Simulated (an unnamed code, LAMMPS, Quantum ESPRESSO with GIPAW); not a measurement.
# From 29Si NMR to local structure in Si4Al6Ca2Na4O21

The model is an aluminosilicate glass of 37 atoms, Si4Al6Ca2Na4O21, relaxed by DFT. Its 29Si parameters were calculated by GIPAW (PBE, shifts against TMS).

Simulated spectrum: 29Si MAS at 15 kHz, 11.7 T (99.0 MHz), lines broadened by 4 ppm; rigid lattice, with dipolar and J couplings left out.

δ (ppm), intensity and a bar:
```
    -61.5       0.00 
    -62.6       0.00 
    -63.8       0.00 
    -65.0       0.00 
    -66.1       0.01 
    -67.3       0.01 
    -68.5       0.01 
    -69.6       0.01 
    -70.8       0.02 
    -72.0       0.03 #
    -73.1       0.05 #
    -74.3       0.11 ###
    -75.5       0.30 #########
    -76.6       0.64 ###################
    -77.8       0.94 ############################
    -78.2       0.97 #############################
    -79.0       0.89 ###########################
    -80.1       0.56 #################
    -81.3       0.30 #########
    -82.5       0.29 #########
    -83.6       0.54 ################
    -84.8       0.90 ###########################
    -85.6       1.00 ##############################
    -86.0       0.98 #############################
    -87.1       0.67 ####################
    -88.3       0.31 #########
    -89.5       0.12 ###
    -90.6       0.05 #
    -91.8       0.03 #
    -93.0       0.02 
    -94.2       0.02 
    -95.3       0.01 
    -96.5       0.01 
    -97.7       0.01 
    -98.8       0.01 
   -100.0       0.00 
   -101.2       0.00 
   -102.2       0.00
```

Well-separated maxima, weaker and overlapping ones left out (ppm: height): -78.2: 0.97, -85.6: 1.00.

```
line  δ_iso (ppm)  span on the shift scale (ppm)
   1        -77.8                           55.7
   2        -78.7                           80.6
   3        -85.3                           28.3
   4        -85.9                           21.6
```

Q: Sort the Si atoms by their surroundings.

In the model: Q3: lines 1, 2; Q4: lines 3, 4. The classes stand apart in shift.

```
atom  surroundings          further  mean bond (Å)  bridge angle (°)  δ_iso (ppm)
 Si1            Q3        next 3 Al          1.647               127        -77.8
 Si3            Q3        next 3 Al          1.655               134        -78.7
 Si2            Q4  next 3 Al, 1 Si          1.650               133        -85.3
 Si4            Q4  next 3 Al, 1 Si          1.636               134        -85.9
```

The mean 29Si shift falls with the number of bridging anions, by 7 ppm per bridge from Q3 to Q4, the order on which Qn assignments rest, though with so few atoms angles weigh in as well. The shares of structural units belong to this one small cell, cooled at 20 K/ps, and are not those of a real glass. The response used a single k-point, (¼, ¼, ¼). In tests on three oxide cells of about 25 atoms that left errors of 1 to 3.5 ppm on Si and Al, under 1 ppm on B, Li and H and 5 to 12 ppm on O (r.m.s., against a shifted 2×2×2 mesh); other nuclei were not tested. Spans missed by up to 10 ppm on Si and Al and by tens of ppm on O, so none are given for anions. The reference line of 29Si has a scatter of 1.4 ppm.

Measured cost of this study's runs, whether or not they are used above (PBE, Na4Ca2Al6Si4O21, 37 atoms, k-mesh 1×1×1, cutoff 70 Ry), all on 4 MPI ranks of Arm Neoverse V1, shared host:

| program | run | wall time |
| --- | --- | --- |
| Quantum ESPRESSO's pw.x | SCF | 5.5 min |
| Quantum ESPRESSO's gipaw.x | NMR shieldings | 41 min |

Each time is that of one step. Some steps read the files of earlier runs, which need not all be listed here.

[Logs are printed without paths, hosts, clocks, repeated set-up lines and the standing remarks that a program may print on its own settings, such as how far it seeks lower states.]

[Hosts, paths, dates, database ids (printed as entryN), source tags and the programs' standing remarks are cut or masked in the printed files.]

[Where a shifted k mesh is named, it is that of the shielding runs; field gradients and relaxations by the unnamed code can have run on the unshifted mesh.]

[This study's Quantum ESPRESSO runs used a patched development version (8.0dev).]
